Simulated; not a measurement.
# Al/BaSnO3/FeCo: conductance against the thickness of the layer, part 5 of 6

How fast does the current through Al/BaSnO3/FeCo fall with each added layer? The lower electrode is Al fcc(001) sqrt2 x sqrt2, the upper one FeCo B2(001) sqrt2 x sqrt2; the barrier is BaSnO3 perovskite(001) (SnO2 and BaO faces). In the first transport cell, after relaxation, the nearest pair of electrode and barrier is Al–O at 1.86 Å, along the normal, at the lower face and Co–O at 2.91 Å, along the normal, at the upper one. A cell of one octahedron a layer forbids their tilts. All share a net of side 4.19 Å, which strains the lower electrode by +3.7 %, the upper one by +4.3 % and the barrier by +0.0 %, against typed lattice constants near PBE's. The first steps treat the bulk electrodes alone.

PBE DFT, plane waves, PAW files (the session's first sound run).

So far, conductance of the junction (G₀): step 6 (conductance on a fine mesh, atomic planes in the barrier 2 …) 0.0401. Also conductance g0 crystal 1 (G₀): step 6 2.17.

## Step 7: Conductance on a fine mesh, 58 atoms

Level of this step: PBE DFT, plane waves, PAW files; ballistic transmission by layer matching between semi-infinite leads.

System of this step: Al/BaSnO3/FeCo. The cell holds 58 atoms: 22 Al, 6 O, 2 Sn, 2 Ba, 14 Co and 12 Fe. Its edges and angles: a = 4.190 Å, b = 4.190 Å, c = 61.078 Å, α = 90.0°, β = 90.0°, γ = 90.0°. Regions: left electrode, 22 atoms (22 Al); barrier, 10 atoms (6 O, 2 Sn and 2 Ba); right electrode, 26 atoms (14 Co and 12 Fe). Vacuum lies along c.

Barrier layers are added or taken out in the middle, and the relaxed faces stay.

File input.yaml:

```yaml
crystal:
  lattice:
    - [4.19, 0.0, 0.0]
    - [0.0, 4.19, 0.0]
    - [0.0, 0.0, 61.0781602291]
  atoms:
    - { symbol: Al, position: [0.0, 0.0, 0.1146072503] }
    - { symbol: Al, position: [0.5, 0.5, 0.1146072503] }
    - { symbol: Al, position: [0.5, 0.0, 0.1467702879] }
    - { symbol: Al, position: [0.0, 0.5, 0.1467702879] }
    - { symbol: Al, position: [0.0, 0.0, 0.1789333254] }
    - { symbol: Al, position: [0.5, 0.5, 0.1789333254] }
    - { symbol: Al, position: [0.5, 0.0, 0.2110963629] }
    - { symbol: Al, position: [0.0, 0.5, 0.2110963629] }
    - { symbol: Al, position: [0.0, 0.0, 0.2432594004] }
    - { symbol: Al, position: [0.5, 0.5, 0.2432594004] }
    - { symbol: Al, position: [0.5, 0.0, 0.2754224379] }
    - { symbol: Al, position: [0.0, 0.5, 0.2754224379] }
    - { symbol: Al, position: [0.0, 0.0, 0.3075854755] }
    - { symbol: Al, position: [0.5, 0.5, 0.3075854755] }
    - { symbol: Al, position: [0.5, 0.0, 0.339748513] }
    - { symbol: Al, position: [0.0, 0.5, 0.339748513] }
    - { symbol: Al, position: [0.0, 0.0, 0.3719115505] }
    - { symbol: Al, position: [0.5, 0.5, 0.3719115505] }
    - { symbol: Al, position: [0.5, 0.0, 0.404074588] }
    - { symbol: Al, position: [0.0, 0.5, 0.404074588] }
    - { symbol: Al, position: [0.0, 0.0, 0.4345650734] }
    - { symbol: Al, position: [0.5, 0.5, 0.4345650734] }
    - { symbol: O, position: [0.0, 0.0, 0.4650235035] }
    - { symbol: O, position: [0.5, 0.5, 0.4650235035] }
    - { symbol: Sn, position: [0.0, 0.5, 0.4698970461] }
    - { symbol: O, position: [0.0, 0.5, 0.5030914351] }
    - { symbol: Ba, position: [0.5, 0.0, 0.506056837] }
    - { symbol: O, position: [0.0, 0.0, 0.5364404663] }
    - { symbol: O, position: [0.5, 0.5, 0.5364404663] }
    - { symbol: Sn, position: [0.0, 0.5, 0.5395265198] }
    - { symbol: O, position: [0.0, 0.5, 0.5725529497] }
    - { symbol: Ba, position: [0.5, 0.0, 0.5736283508] }
    - { symbol: Co, position: [0.0, 0.5, 0.6201699271], spin: 1.7 }
    - { symbol: Co, position: [0.5, 0.0, 0.6226576803], spin: 1.7 }
    - { symbol: Fe, position: [0.5, 0.5, 0.6399547865], spin: 2.4 }
    - { symbol: Fe, position: [0.0, 0.0, 0.6399547865], spin: 2.4 }
    - { symbol: Co, position: [0.0, 0.5, 0.6622673286], spin: 1.7 }
    - { symbol: Co, position: [0.5, 0.0, 0.6622673286], spin: 1.7 }
    - { symbol: Fe, position: [0.5, 0.5, 0.6845798707], spin: 2.4 }
    - { symbol: Fe, position: [0.0, 0.0, 0.6845798707], spin: 2.4 }
    - { symbol: Co, position: [0.0, 0.5, 0.7068924128], spin: 1.7 }
    - { symbol: Co, position: [0.5, 0.0, 0.7068924128], spin: 1.7 }
    - { symbol: Fe, position: [0.5, 0.5, 0.7292049549], spin: 2.4 }
    - { symbol: Fe, position: [0.0, 0.0, 0.7292049549], spin: 2.4 }
    - { symbol: Co, position: [0.0, 0.5, 0.751517497], spin: 1.7 }
    - { symbol: Co, position: [0.5, 0.0, 0.751517497], spin: 1.7 }
    - { symbol: Fe, position: [0.5, 0.5, 0.7738300391], spin: 2.4 }
    - { symbol: Fe, position: [0.0, 0.0, 0.7738300391], spin: 2.4 }
    - { symbol: Co, position: [0.0, 0.5, 0.7961425812], spin: 1.7 }
    - { symbol: Co, position: [0.5, 0.0, 0.7961425812], spin: 1.7 }
    - { symbol: Fe, position: [0.5, 0.5, 0.8184551233], spin: 2.4 }
    - { symbol: Fe, position: [0.0, 0.0, 0.8184551233], spin: 2.4 }
    - { symbol: Co, position: [0.0, 0.5, 0.8407676654], spin: 1.7 }
    - { symbol: Co, position: [0.5, 0.0, 0.8407676654], spin: 1.7 }
    - { symbol: Fe, position: [0.5, 0.5, 0.8630802075], spin: 2.4 }
    - { symbol: Fe, position: [0.0, 0.0, 0.8630802075], spin: 2.4 }
    - { symbol: Co, position: [0.0, 0.5, 0.8853927497], spin: 1.7 }
    - { symbol: Co, position: [0.5, 0.0, 0.8853927497], spin: 1.7 }
magnetization:
  spin_polarized: true
kpoints:
  mp_grid: { grid: [6, 6, 1] }
scf:
  occupations: { method: fermi_dirac, width: 0.1 }
  max_iter: 150
hamiltonian:
  xc: pbe
output:
  transmission:
    kmesh: [18, 18]
    e_range: [-0.26, 0.27]
    de: 0.0375
    leads: [[8, 10], [44, 48]]
```

Command:

```bash
$ dft run input.yaml --threads 8 --pin off --max-ram 40960MiB --backend cuda --events-out ev --progress --plain --runs-dir out
```

Numbers of over 12 decimals in the logs are rounded to 6 here.

What it wrote:

```text
[...]
Crystal: 58 atoms, lattice volume = 1072.294 Å³
Basis set: ecut = 420 eV, 20729 PW (Γ)
Bands: 380, of which v1, the nominal top of the filled ones, is band 290 counted from 1 (289 counted from 0)
Symmetry: 8 space group operations
[...]
k-points: 10 of 36
[...]
Starting moments: Σ|m| = 52.6 μB on 26 of 58 sites
[...]
SCF iter   1: F=—  HF=-164708.658351 eV  |F-HF|=—  |Δ(HF+E_count)|=         —  Δρ=5.90e-2 (↑3.66e-2 ↓5.90e-2)  dr2=4.90e2  dr2_m=1.25e1  M=58.585 μB ∫|m|=59.309 μB  β_m=0.30  ethr=3.10e-3  ⟨swp⟩=8.3  Hψ=35301  notcnv=0  defer=277
[...]
SCF iter   5: F=—  HF=-164709.603754 eV  |F-HF|=—  |Δ(HF+E_count)|=   8.55e-1  Δρ=5.00e-3 (↑5.00e-3 ↓3.54e-3)  dr2=6.51e-1  dr2_m=1.12e-1  M=58.044 μB ∫|m|=61.347 μB  β_m=0.42  ethr=3.10e-3  ⟨swp⟩=2.0  Hψ=11235  notcnv=0  defer=549
[...]
SCF 1 converged in 17 iterations: F = -164709.822280 eV  dr2 = 8.80e-8
[...]
SCF converged after 17 iterations
[...]
--- Transmission ---
  basis      : 149 plane waves across, 45 finite elements along
  points     : 55, standing for a mesh of 18 x 18
  on the GPU : 55 up, 55 down of these points
[...]
filled         : 76.6 meV over the level at which it is neutral
    channels       : 3.416667e0 up, 3.416667e0 down
[...]
filled         : 47.4 meV under the level at which it is neutral
    channels       : 2.194444e0 up, 2.108025e0 down
[...]
slowest decay  : 0.0273 /Å at (0.2778, 0.1667)
  junction   : crystal 0 to crystal 1, 16.54 to 45.22 Å
    transmission   : 3.284832e-2 up, 2.172490e-2 down
[...]
resistance     : 9.0903e-2 Ω µm² beyond half of each lead's own
```

It took 1.9 min on 1 × NVIDIA GB200 with 8 threads of Arm Neoverse V2, shared host; peak memory 2.5 GiB.

This step gave:

* free energy: -164709.8223 eV
* Fermi energy: 8.497 eV
* total moment: 57.69 μB
* absolute moment: 61.47 μB
* transmission at the Fermi level, spin up: 0.03285
* transmission at the Fermi level, spin down: 0.02172
* potential step in the lower lead: 27.9 meV
* junction conductance: 1.09e13 S/m²
* error estimates by source, in the log's order: 0.9, 1.1, 33.2, 96.4, 73.2 %
* resistance-area product beyond the leads: 0.09090 Ω um²

Each spin. Table of transmission, zone mean by energy, zero at the Fermi level:

```csv
energy (eV),"transmission, up","transmission, down"
-0.260,0.0111,0.00759
-0.223,0.00759,0.0338
-0.185,0.00484,0.0300
-0.147,0.00418,0.00836
-0.110,0.00276,0.00391
-0.072,0.00302,0.00308
-0.035,0.00317,0.00558
0.003,0.0328,0.0217
0.040,0.0497,0.0332
0.077,0.0576,0.0411
0.115,0.0765,0.0341
0.152,0.0778,0.0291
0.190,0.0821,0.0447
0.228,0.0856,0.0301
0.265,0.0828,0.0532
```

Each spin. The open channels, zone mean by energy, zero at the Fermi level:

```csv
energy (eV),"lower lead, up","upper lead, up","lower lead, down","upper lead, down"
-0.260,3.41,2.27,3.41,0.880
-0.223,3.37,2.25,3.37,0.966
-0.185,3.40,2.20,3.40,1.10
-0.147,3.48,2.25,3.48,1.17
-0.110,3.46,2.17,3.46,1.45
-0.072,3.50,2.19,3.50,1.65
-0.035,3.47,2.13,3.47,2.00
0.003,3.42,2.19,3.42,2.11
0.040,3.42,2.22,3.42,2.43
0.077,3.42,2.22,3.42,2.61
0.115,3.38,2.25,3.38,2.94
0.152,3.37,2.29,3.37,3.32
0.190,3.34,2.37,3.34,3.72
0.228,3.39,2.37,3.39,4.39
0.265,3.45,2.44,3.45,4.54
```

Transmission over k1 and k2. At 0.0025 eV from the Fermi level, spin up; zeros and values more than six decades under the largest are shown at that floor.

log10 of the mean of each cell. Values, 12 rows by 16 columns:
```
-2.7 -2.8 -2.9 -3.3 -2.9 -3.1 -3.9 -4.6 -4.6 -4.5 -3.8 -3.0 -3.0 -3.2 -2.9 -2.7
-3.1 -3.0 -2.8 -2.4 -2.4 -3.0 -3.5 -3.2 -3.8 -3.2 -3.5 -2.9 -2.4 -2.4 -2.8 -3.1
-3.9 -3.2 -2.5 -2.5 -3.7 -3.1 -2.5 -2.0 -1.8 -2.0 -2.5 -3.1 -3.8 -2.4 -2.5 -3.4
-4.5 -3.2 -2.8 -3.6 -2.9 -2.3 -1.7 -2.0 -2.0 -1.9 -1.7 -2.4 -3.0 -3.6 -2.7 -3.5
-5.0 -4.2 -3.6 -2.6 -2.1 -1.7 -1.1 -0.5 -0.3 -0.5 -1.1 -1.7 -2.2 -2.7 -3.7 -4.2
-5.6 -4.7 -3.8 -2.1 -1.9 -2.0 -0.6 -0.1 -0.3 -0.2 -0.7 -2.0 -1.9 -2.2 -3.9 -4.9
-5.2 -4.4 -3.5 -2.3 -2.0 -1.8 -0.8 -0.3 -0.2 -0.4 -0.9 -1.9 -2.0 -2.4 -3.7 -4.5
-4.9 -3.8 -3.4 -3.5 -2.5 -1.9 -1.6 -1.1 -0.9 -1.1 -1.6 -2.0 -2.6 -3.5 -3.4 -3.9
-4.0 -3.0 -2.4 -2.7 -3.6 -2.9 -2.2 -2.0 -2.0 -2.0 -2.3 -2.9 -3.7 -2.6 -2.4 -3.3
-3.5 -3.3 -2.6 -2.3 -2.5 -3.6 -3.4 -2.3 -2.2 -2.4 -3.4 -3.5 -2.5 -2.3 -2.8 -3.3
-2.8 -2.8 -2.9 -3.2 -2.6 -2.8 -3.8 -4.4 -4.5 -4.4 -3.7 -2.7 -2.7 -3.2 -2.9 -2.8
-2.6 -2.7 -3.0 -3.5 -3.9 -4.4 -4.5 -5.1 -5.4 -5.0 -4.5 -4.4 -3.9 -3.4 -3.0 -2.7
```
Columns: k1 (b1) from -0.5 to 0.444; rows upwards: k2 (b2) from -0.5 to 0.444.

Transmission over k1 and k2. At 0.0025 eV from the Fermi level, spin dn; zeros and values more than six decades under the largest are shown at that floor.

log10 of the mean of each cell; the least values stand at a floor. Values, 12 rows by 16 columns:
```
-2.6 -2.8 -3.5 -4.4 -4.3 -4.6 -4.9 -4.5 -3.8 -4.5 -4.9 -4.5 -4.4 -4.4 -3.4 -2.7
-3.5 -3.7 -4.2 -4.1 -3.9 -4.4 -4.6 -4.3 -4.3 -4.3 -4.6 -4.3 -3.9 -4.1 -4.2 -3.6
-4.7 -4.5 -4.0 -4.0 -4.7 -6.1 -2.6 -1.9 -2.8 -2.0 -2.7 -6.0 -4.7 -3.9 -4.0 -4.5
-5.3 -4.7 -4.3 -4.8 -6.2 -2.5 -0.7 -1.1 -2.2 -1.0 -0.7 -2.6 -6.2 -4.8 -4.3 -4.9
-4.8 -4.7 -4.4 -4.7 -2.0 -0.7 -0.4 -1.2 -1.8 -1.0 -0.4 -0.8 -2.1 -4.6 -4.4 -4.7
-4.6 -3.9 -4.1 -4.7 -2.1 -1.8 -2.0 -1.5 -1.9 -1.5 -1.9 -1.8 -2.2 -4.7 -4.1 -3.9
-4.6 -4.6 -4.3 -4.6 -1.8 -0.9 -0.7 -1.3 -1.6 -1.1 -0.7 -1.0 -1.9 -4.5 -4.3 -4.6
-5.4 -5.1 -4.8 -4.9 -2.7 -1.0 -0.4 -1.0 -2.2 -0.9 -0.4 -1.1 -2.8 -4.9 -4.8 -5.2
-4.8 -4.4 -3.9 -4.2 -5.0 -6.2 -2.3 -1.6 -2.5 -1.7 -2.4 -6.2 -4.9 -4.1 -3.9 -4.5
-4.3 -4.4 -4.3 -3.9 -4.0 -4.8 -4.7 -4.5 -4.7 -4.5 -4.8 -4.7 -4.0 -3.9 -4.3 -4.4
-2.7 -2.9 -3.6 -4.5 -4.1 -4.4 -4.8 -4.3 -3.9 -4.4 -4.8 -4.2 -4.2 -4.4 -3.6 -2.9
-2.4 -2.5 -3.2 -4.3 -4.8 -5.3 -5.2 -4.5 -4.2 -4.6 -5.2 -5.2 -4.7 -4.3 -3.2 -2.5
```
Columns: k1 (b1) from -0.5 to 0.444; rows upwards: k2 (b2) from -0.5 to 0.444.

G = 1.1e13 S/m² (1/G = 0.0918 Ω µm²), 0.62 times the step before of this kind, a change inside the error estimates. The largest error estimate is 96 %, from the leads' potential steps. In the worse lead the potential repeats within 28 meV, which the program flags as too much for a lead, so G carries that doubt.

## Step 8: Conductance on a fine mesh, atomic planes in the barrier 6, gap between the electrodes 15.6 Å

System of this step: Al/BaSnO3/FeCo. The cell holds 63 atoms: 22 Al, 9 O, 3 Sn, 3 Ba, 14 Co and 12 Fe. Cell: a = 4.190 Å, b = 4.190 Å, c = 65.263 Å, α = 90.0°, β = 90.0°, γ = 90.0°. Regions: left electrode, 22 atoms (22 Al); barrier, 15 atoms (9 O, 3 Sn and 3 Ba); right electrode, 26 atoms (14 Co and 12 Fe). Vacuum lies along c.

Barrier layers are added or taken out in the middle, and the relaxed faces stay.

File input.yaml:

```yaml
crystal:
  lattice:
    - [4.19, 0.0, 0.0]
    - [0.0, 4.19, 0.0]
    - [0.0, 0.0, 65.2630228637]
  atoms:
    - { symbol: Al, position: [0.0, 0.0, 0.1072582864] }
    - { symbol: Al, position: [0.5, 0.5, 0.1072582864] }
    - { symbol: Al, position: [0.5, 0.0, 0.1373589326] }
    - { symbol: Al, position: [0.0, 0.5, 0.1373589326] }
    - { symbol: Al, position: [0.0, 0.0, 0.1674595788] }
    - { symbol: Al, position: [0.5, 0.5, 0.1674595788] }
    - { symbol: Al, position: [0.5, 0.0, 0.1975602249] }
    - { symbol: Al, position: [0.0, 0.5, 0.1975602249] }
    - { symbol: Al, position: [0.0, 0.0, 0.2276608711] }
    - { symbol: Al, position: [0.5, 0.5, 0.2276608711] }
    - { symbol: Al, position: [0.5, 0.0, 0.2577615173] }
    - { symbol: Al, position: [0.0, 0.5, 0.2577615173] }
    - { symbol: Al, position: [0.0, 0.0, 0.2878621634] }
    - { symbol: Al, position: [0.5, 0.5, 0.2878621634] }
    - { symbol: Al, position: [0.5, 0.0, 0.3179628096] }
    - { symbol: Al, position: [0.0, 0.5, 0.3179628096] }
    - { symbol: Al, position: [0.0, 0.0, 0.3480634558] }
    - { symbol: Al, position: [0.5, 0.5, 0.3480634558] }
    - { symbol: Al, position: [0.5, 0.0, 0.3781641019] }
    - { symbol: Al, position: [0.0, 0.5, 0.3781641019] }
    - { symbol: Al, position: [0.0, 0.0, 0.4066994451] }
    - { symbol: Al, position: [0.5, 0.5, 0.4066994451] }
    - { symbol: O, position: [0.0, 0.0, 0.4352047884] }
    - { symbol: O, position: [0.5, 0.5, 0.4352047884] }
    - { symbol: Sn, position: [0.0, 0.5, 0.4397658247] }
    - { symbol: O, position: [0.0, 0.5, 0.470831689] }
    - { symbol: Ba, position: [0.5, 0.0, 0.4736069403] }
    - { symbol: O, position: [0.0, 0.0, 0.5020422793] }
    - { symbol: O, position: [0.5, 0.5, 0.5020422793] }
    - { symbol: Sn, position: [0.0, 0.5, 0.5049304458] }
    - { symbol: O, position: [0.0, 0.5, 0.5349547169] }
    - { symbol: Ba, position: [0.5, 0.0, 0.5377299682] }
    - { symbol: O, position: [0.0, 0.0, 0.5661653072] }
    - { symbol: O, position: [0.5, 0.5, 0.5661653072] }
    - { symbol: Sn, position: [0.0, 0.5, 0.5690534736] }
    - { symbol: O, position: [0.0, 0.5, 0.5999621488] }
    - { symbol: Ba, position: [0.5, 0.0, 0.600968592] }
    - { symbol: Co, position: [0.0, 0.5, 0.6445257815], spin: 1.7 }
    - { symbol: Co, position: [0.5, 0.0, 0.6468540124], spin: 1.7 }
    - { symbol: Fe, position: [0.5, 0.5, 0.6630419758], spin: 2.4 }
    - { symbol: Fe, position: [0.0, 0.0, 0.6630419758], spin: 2.4 }
    - { symbol: Co, position: [0.0, 0.5, 0.6839237701], spin: 1.7 }
    - { symbol: Co, position: [0.5, 0.0, 0.6839237701], spin: 1.7 }
    - { symbol: Fe, position: [0.5, 0.5, 0.7048055645], spin: 2.4 }
    - { symbol: Fe, position: [0.0, 0.0, 0.7048055645], spin: 2.4 }
    - { symbol: Co, position: [0.0, 0.5, 0.7256873588], spin: 1.7 }
    - { symbol: Co, position: [0.5, 0.0, 0.7256873588], spin: 1.7 }
    - { symbol: Fe, position: [0.5, 0.5, 0.7465691531], spin: 2.4 }
    - { symbol: Fe, position: [0.0, 0.0, 0.7465691531], spin: 2.4 }
    - { symbol: Co, position: [0.0, 0.5, 0.7674509475], spin: 1.7 }
    - { symbol: Co, position: [0.5, 0.0, 0.7674509475], spin: 1.7 }
    - { symbol: Fe, position: [0.5, 0.5, 0.7883327418], spin: 2.4 }
    - { symbol: Fe, position: [0.0, 0.0, 0.7883327418], spin: 2.4 }
    - { symbol: Co, position: [0.0, 0.5, 0.8092145362], spin: 1.7 }
    - { symbol: Co, position: [0.5, 0.0, 0.8092145362], spin: 1.7 }
    - { symbol: Fe, position: [0.5, 0.5, 0.8300963305], spin: 2.4 }
    - { symbol: Fe, position: [0.0, 0.0, 0.8300963305], spin: 2.4 }
    - { symbol: Co, position: [0.0, 0.5, 0.8509781249], spin: 1.7 }
    - { symbol: Co, position: [0.5, 0.0, 0.8509781249], spin: 1.7 }
    - { symbol: Fe, position: [0.5, 0.5, 0.8718599192], spin: 2.4 }
    - { symbol: Fe, position: [0.0, 0.0, 0.8718599192], spin: 2.4 }
    - { symbol: Co, position: [0.0, 0.5, 0.8927417136], spin: 1.7 }
    - { symbol: Co, position: [0.5, 0.0, 0.8927417136], spin: 1.7 }
magnetization:
  spin_polarized: true
kpoints:
  mp_grid: { grid: [6, 6, 1] }
scf:
  occupations: { method: fermi_dirac, width: 0.1 }
  max_iter: 150
hamiltonian:
  xc: pbe
output:
  transmission:
    kmesh: [18, 18]
    e_range: [-0.26, 0.27]
    de: 0.0375
    leads: [[8, 10], [49, 53]]
```

What it wrote:

```text
[...]
Crystal: 63 atoms, lattice volume = 1145.764 Å³
Basis set: ecut = 420 eV, 22151 PW (Γ)
Bands: 405, of which v1, the nominal top of the filled ones, is band 311 counted from 1 (310 counted from 0)
Symmetry: 8 space group operations
[...]
k-points: 10 of 36
[...]
Starting moments: Σ|m| = 52.6 μB on 26 of 63 sites
[...]
on the GPU : 55 up, 55 down of these points
[...]
filled         : 76.9 meV over the level at which it is neutral
    channels       : 3.416667e0 up, 3.416667e0 down
[...]
filled         : 47.4 meV under the level at which it is neutral
    channels       : 2.194444e0 up, 2.108025e0 down
[...]
slowest decay  : 0.0273 /Å at (0.2778, 0.1667)
  junction   : crystal 0 to crystal 1, 16.54 to 49.40 Å
    transmission   : 1.536140e-2 up, 7.143144e-3 down
[...]
resistance     : 1.7306e-1 Ω µm² beyond half of each lead's own
[key lines of the parts left out:]
SCF converged after 17 iterations
```

Wall time 1.9 min (1 × NVIDIA GB200 with 8 threads); peak memory 2.5 GiB; 13 min of CPU time.

Each spin. Table of transmission, zone mean by energy, zero at the Fermi level:

```csv
energy (eV),"transmission, up","transmission, down"
-0.260,0.00504,0.00739
-0.223,0.00252,0.0226
-0.185,0.00194,0.0333
-0.147,0.00241,0.0295
-0.110,0.00247,0.0263
-0.072,0.00233,0.00753
-0.035,0.00218,0.00398
0.003,0.0154,0.00714
0.040,0.0362,0.0107
0.077,0.0401,0.0203
0.115,0.0418,0.0197
0.152,0.0488,0.0397
0.190,0.0546,0.0418
0.228,0.0576,0.0619
0.265,0.0567,0.0560
```

G = 5.7e12 S/m² (1/G = 0.174 Ω µm²), 0.53 times the step before of this kind, a change inside the error estimates. The largest error estimate is 95 %, from the leads' potential steps. In the worse lead the potential repeats within 28 meV, which the program flags as too much for a lead, so G carries that doubt.

## Step 9: Comparing the runs

Times are for 1 × NVIDIA GB200 with 8 threads of Arm Neoverse V2, shared host. The runs compared:

```csv
no.,gap between the electrodes (Å),junction conductance (S/m²),resistance-area product beyond the leads (Ω um²),time,memory (GiB)
1,7.23,1.77e13,0.05568,1.9 min,2.4
2,11.41,1.09e13,0.09090,1.9 min,2.5
3,15.6,5.75e12,0.1731,1.9 min,2.5
```

The runs together, line t_junction_0_up. The t_junction_0_up by energy, zero at the Fermi level:

```csv
energy (eV),7.23,11.41,15.6
-0.260,0.0700,0.0111,0.00504
-0.223,0.0620,0.00759,0.00252
-0.185,0.0543,0.00484,0.00194
-0.147,0.0533,0.00418,0.00241
-0.110,0.0486,0.00276,0.00247
-0.072,0.0467,0.00302,0.00233
-0.035,0.0411,0.00317,0.00218
0.003,0.0418,0.0328,0.0154
0.040,0.052,0.0497,0.0362
0.077,0.0507,0.0576,0.0401
0.115,0.0606,0.0765,0.0418
0.152,0.0681,0.0778,0.0488
0.190,0.0679,0.0821,0.0546
0.228,0.0720,0.0856,0.0576
0.265,0.0734,0.0828,0.0567
```

## Step 10: Decay with thickness

This step: Fit of the logarithm of the conductance against the barrier's thickness, from PBE DFT, plane waves, PAW files.

No new run: the logarithm is fitted against the thickness.

This step gave:

| Quantity | Value |
| --- | --- |
| decay constant of the conductance | 0.13 Å⁻¹ |
| r.m.s. misfit of ln G | 0.04 |

From the end points alone, β = ln(1.77e+13 / 5.75e+12) / 8.37 Å = 1.12 / 8.37 Å = 0.13 Å⁻¹. One end point carries an error estimate of 95 %; a factor of 2.0 on it would move β by 0.08 Å⁻¹.

[end of part 5 of 6]

[Logs are printed without paths, hosts, clocks, repeated set-up lines and the standing remarks that a program may print on its own settings, such as how far it seeks lower states.]

[Hosts, paths, dates, database ids (printed as entryN), source tags and the programs' standing remarks are cut or masked in the printed files.]
